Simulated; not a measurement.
## Ru(0001) slab (54 atoms): a reference run and its variants

The cell holds 54 atoms: 54 Ru. Cell: a = 8.118 Å, b = 8.118 Å, c = 22.705 Å, α = 90.0°, β = 90.0°, γ = 60.0°. It derives from Ru (hcp). Hcp Ru (a = 2.706 Å, c = 4.282 Å), (0001) slab of 3 repeat layers, 3 x 3 surface cells, 12 Å of vacuum; not relaxed, displaced by a Gaussian of 0.02 Å. Vacuum lies along c.

Geometry: as built.

Reference run: Kohn-Sham DFT, PBE, PAW (set soft_2), plane waves, cutoff 420 eV, k-mesh 3×3×1, cold smearing of 0.15 eV.

| Quantity | Value |
| --- | --- |
| r.m.s. force component | 0.4311 eV/Å |
| spacing of highest filled and lowest empty level | 0.0318 eV |
| SCF cycles | 10 |
| time | 5.7 min on 4 threads of Arm Neoverse V2, shared host |

Q: Estimate how much each variant changes the results, and its time and memory.
- isolated slab (cell lengthened by the program)
- Γ point alone
- support functions medium

Differences are against the plane-wave reference (Kohn-Sham DFT, PBE, PAW (set soft_2), plane waves), whose r.m.s. force component is 0.431 eV/Å. Energies are set beside the reference only for runs with its functional, potentials and electron count. Times are for 4 threads of Arm Neoverse V2, shared host. The reference's time includes the DOS, ELF and grids, which some other runs skip.

```
                                           run  Δ force, r.m.s. (meV/Å)  share of r.m.s. force (%)  Δ energy (meV/atom)  cycles     time  host memory (GiB)
                                     reference                        -                          -                    -      10  5.7 min                4.5
isolated slab (cell lengthened by the program)                    0.007                     0.0016               0.0028      12   22 min                7.2
                                 Γ point alone                      495                        115                  644      13     31 s                2.0
                      support functions medium                     1.05                      0.244                -3.26      14  3.7 min                3.6
```

Among numerical settings the force difference runs from 1.1 meV/Å (support functions medium) to 495 meV/Å (Γ point alone). Differences between support functions and plane waves include what basis error the plane-wave run still has. 

[Logs are printed without paths, hosts, clocks, repeated set-up lines and the standing remarks that a program may print on its own settings, such as how far it seeks lower states.]

[Hosts, paths, dates, database ids (printed as entryN), source tags and the programs' standing remarks are cut or masked in the printed files.]
